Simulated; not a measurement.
# One crystal, many levels of theory: MoSi2N4/MoSi2N4 (MoSi2N4 type bilayer), part 2 of 2

What gap does each level of theory give for MoSi2N4/MoSi2N4 (MoSi2N4 type bilayer), and in what time?

Density functionals, hybrids and G0W0, plane waves, PAW. Known limits of the many-body steps: finite bands, screening cutoff and k mesh; no spin-orbit coupling in G0W0; screening cutoff under 40 eV in some runs.

So far. Step 3 (PBE+SOC on the 9×9×1 mesh): Over mesh and listed points the gap is 1.746 eV, from k = Γ to k = (0.333, 0.333, 0.000). The least direct gap found is 2.034 eV, at k = (0.333, 0.333, 0.000). PBE+SOC against PBE: 1.746 − 1.749 = −0.003 eV, with the same mesh, set of files (read in its fully relativistic form for the spin-orbit run) and cutoff, and both edges at the same k points.

## 5. G0W0@PBE, 6×6×1 mesh, 388 empty bands, screening to 55 eV, PAW set soft_1 files

G0W0 replaces the xc potential by a self-energy built once from the orbitals of the start. Levels are corrected in the window of bands that the input names, at points of the mesh.

This step: G0W0 on PBE, plane waves, PAW; PAW set soft_1.

The input, input.yaml:

```yaml
crystal:
  lattice:
    - [2.8930289679, 0.0, 0.0]
    - [-1.4465144839, 2.5054365801, 0.0]
    - [0.0, 0.0, 57.9]
  atoms:
    - { symbol: Mo, position: [0.0, 0.0, 0.4107182548] }
    - { symbol: "N", position: [0.3333333333, 0.6666666667, 0.4321850599] }
    - { symbol: "N", position: [0.3333333333, 0.6666666667, 0.3892432908] }
    - { symbol: Si, position: [0.3333333333, 0.6666666667, 0.4622225449] }
    - { symbol: Si, position: [0.3333333333, 0.6666666667, 0.3591929791] }
    - { symbol: "N", position: [0.6666666667, 0.3333333333, 0.4710100508] }
    - { symbol: "N", position: [0.6666666667, 0.3333333333, 0.3503666239] }
    - { symbol: Mo, position: [0.3333333333, 0.6666666667, 0.5892817452] }
    - { symbol: "N", position: [0.0, 0.0, 0.6107567092] }
    - { symbol: "N", position: [0.0, 0.0, 0.5678149401] }
    - { symbol: Si, position: [0.0, 0.0, 0.6408070209] }
    - { symbol: Si, position: [0.0, 0.0, 0.5377774551] }
    - { symbol: "N", position: [0.6666666667, 0.3333333333, 0.6496333761] }
    - { symbol: "N", position: [0.6666666667, 0.3333333333, 0.5289899492] }
  periodic: [true, true, false]
kpoints:
  mp_grid: { grid: [6, 6, 1] }
hamiltonian:
  xc: pbe
  pseudopotentials: { kind: paw, paw: { folder: soft_1 } }
scf:
  occupations: { method: fixed }
  convergence: { dr2_threshold: 1.0e-10 }
gw:
  n_empty_bands: 388
  ecut_chi: 55.0
  qp_bands: [v4, c4]
  qp_kpoints: band_edges
  screening: { model: contour_deformation }
```

Command:

```
$ dft run input.yaml --threads 8 --pin off --max-ram 17510MiB --backend cpu --events-out ev --progress --plain --runs-dir out
```

Numbers of over 12 decimals in the logs are rounded to 6 here.

Log:

```text
[...]
Crystal: 14 atoms, lattice volume = 419.677 Å³
Basis set: ecut = 420 eV, 8173 PW (Γ)
Bands: 56, of which v1, the nominal top of the filled ones, is band 42 counted from 1 (41 counted from 0)
Symmetry: 12 space group operations
[...]
k-points: 7 of 36
[...]
0    46     -2.5620   -15.2346    -3.8084   -20.2130  0.7529    -1.3560    -1.3920  root
[...]
6    43     -3.5984   -17.2278    -3.2407   -21.5650  0.7565    -2.4766    -2.5019  root
     6    44     -3.5984   -17.2278    -3.2407   -21.5650  0.7565    -2.4766    -2.5019  root
     6    45     -1.2827   -16.0423    -5.0450   -22.2315  0.7320    -0.0857    -0.1386  root
     6    46     -1.2827   -16.0423    -5.0450   -22.2315  0.7320    -0.0857    -0.1386  root
[key lines of the parts left out:]
SCF converged after 17 iterations
Free energy (F): -15540.179779 eV
Fermi energy:    -5.346910 eV
```

Run time: 2 min. Hardware: 8 threads of Arm Neoverse V2, shared host; peak memory 4.9 GiB; 15 min of CPU time.

Numbers from this step:

```
bands summed                                    : 430
plane waves in the screening matrix             : 389
G0W0 gap over the corrected points              : 2.524 eV
k of the valence top                            : 0, 0, 0
k of the conduction bottom                      : 0.3333, 0.3333, 0
starting gap on the mesh                        : 1.749 eV
Z at the valence top                            : 0.7615
Z at the conduction bottom                      : 0.7565
least direct G0W0 gap over the corrected points : 2.823 eV
```

Over 6 of 7 irreducible mesh points the G0W0 gap is 2.524 eV, from k = Γ to k = (0.333, 0.333, 0.000). The PBE gap of this run on the mesh is 1.749 eV. The two states that bound the G0W0 gap lie that far apart at the start, so the correction of the gap is 2.524 − 1.749 = +0.775 eV.

## 6. Gap and time by level

Each gap is the least one over the points named; times are wall times on shared hosts, not benchmarks. A G0W0 time includes the run's own self-consistent start. Runs with listed points see these and the mesh alone, so an edge that moves elsewhere is missed. Rows marked * are further runs, not shown as steps, whose inputs differ from the G0W0 step on the same start in the columns given; solver thresholds can differ too.

```tsv
level	mesh	files, cutoff	bands summed, screening	points	gap (eV)	valence top	conduction bottom	least direct gap (eV)	time
PBE	9×9×1	soft_1 PAW, 420 eV	-	mesh and path	1.749	Γ	(0.333, 0.333, 0.000)	2.091	7.2 s
PBE+SOC	9×9×1	soft_1 PAW, 420 eV	-	mesh and listed points	1.746	Γ	(0.333, 0.333, 0.000)	2.034	35 s
HSE06	6×6×1	soft_1 PAW, 420 eV	-	mesh and listed points	2.312	Γ	(0.333, 0.333, 0.000)	2.589	66 s
G0W0@PBE*	6×6×1	soft_1 PAW, 420 eV	198, 30 eV	6 of 7 irreducible mesh points	2.584	Γ	(0.333, 0.333, 0.000)	2.846	42 s
G0W0@PBE	6×6×1	soft_1 PAW, 420 eV	430, 55 eV	6 of 7 irreducible mesh points	2.524	Γ	(0.333, 0.333, 0.000)	2.823	2 min
```

## 7. Summary of results

- PBE, over mesh and path: 1.749 eV
- PBE+SOC, over mesh and listed points: 1.746 eV
- HSE06, over mesh and listed points: 2.312 eV
- G0W0@PBE (430 bands, 6×6×1), over 6 of 7 irreducible mesh points: 2.524 eV
- known limits: finite bands, screening cutoff and k mesh; no spin-orbit coupling in G0W0; screening cutoff under 40 eV in some runs

What this shows: The rows run from 1.746 eV (PBE+SOC) to 2.584 eV (G0W0@PBE (198 bands, 6×6×1)). They differ in mesh, bands and screening cutoff of G0W0 and the points over which the gap was sought as well as in level, so only pairs that share these are like for like. PBE+SOC against PBE: 1.746 − 1.749 = −0.003 eV, with the same mesh, set of files (read in its fully relativistic form for the spin-orbit run) and cutoff, and both edges at the same k points. The spin-orbit run sees mesh and listed points alone, so its gap is an upper bound: the coupling can move an edge off these points, and the change over the zone, its sign included where it is small, is not known. G0W0@PBE (430 bands, 6×6×1) moves the gap of its own start on the mesh by 2.524 − 1.749 = +0.775 eV, between the same two levels. Both edges that PBE shows over mesh and path lie at k points where levels were corrected. Levels at other points were not corrected, so a lower G0W0 gap elsewhere in the zone is not ruled out. What spin-orbit coupling does to the G0W0 levels was not computed, so no sum with the G0W0 gap is formed. For G0W0@PBE: from 198 bands and 30 eV to 430 bands and 55 eV the gap moves by 2.524 − 2.584 = −0.060 eV; bands and screening cutoff rise together, so their parts are not told apart. Two runs can't test a law of convergence, so the limit is not known. The G0W0 runs are scalar-relativistic. No pair of G0W0 runs that differ in the mesh alone is shown (6×6×1 is a supercell whose nearest images lie 17 Å apart), so the error from the mesh is not known here. G0W0 is shown with one set of atomic data (soft_1 PAW), so the error from the files is not known here. A screening cutoff under 40 eV is crude: G0W0@PBE with 198 bands at 30 eV.

[Paths, hosts, dates, memory and timing lines, banners, echoed tables and standing remarks are left out of the program output.]

[Logs are printed without paths, hosts, clocks, repeated set-up lines and the standing remarks that a program may print on its own settings, such as how far it seeks lower states.]

[Runs of the session that timed out or met a known fault of the program may be left out.]

[Cells called generated may have been cut or substituted from an entry of the Crystallography Open Database or the Materials Project.]

[Hosts, paths, dates, database ids (printed as entryN), source tags and the programs' standing remarks are cut or masked in the printed files.]
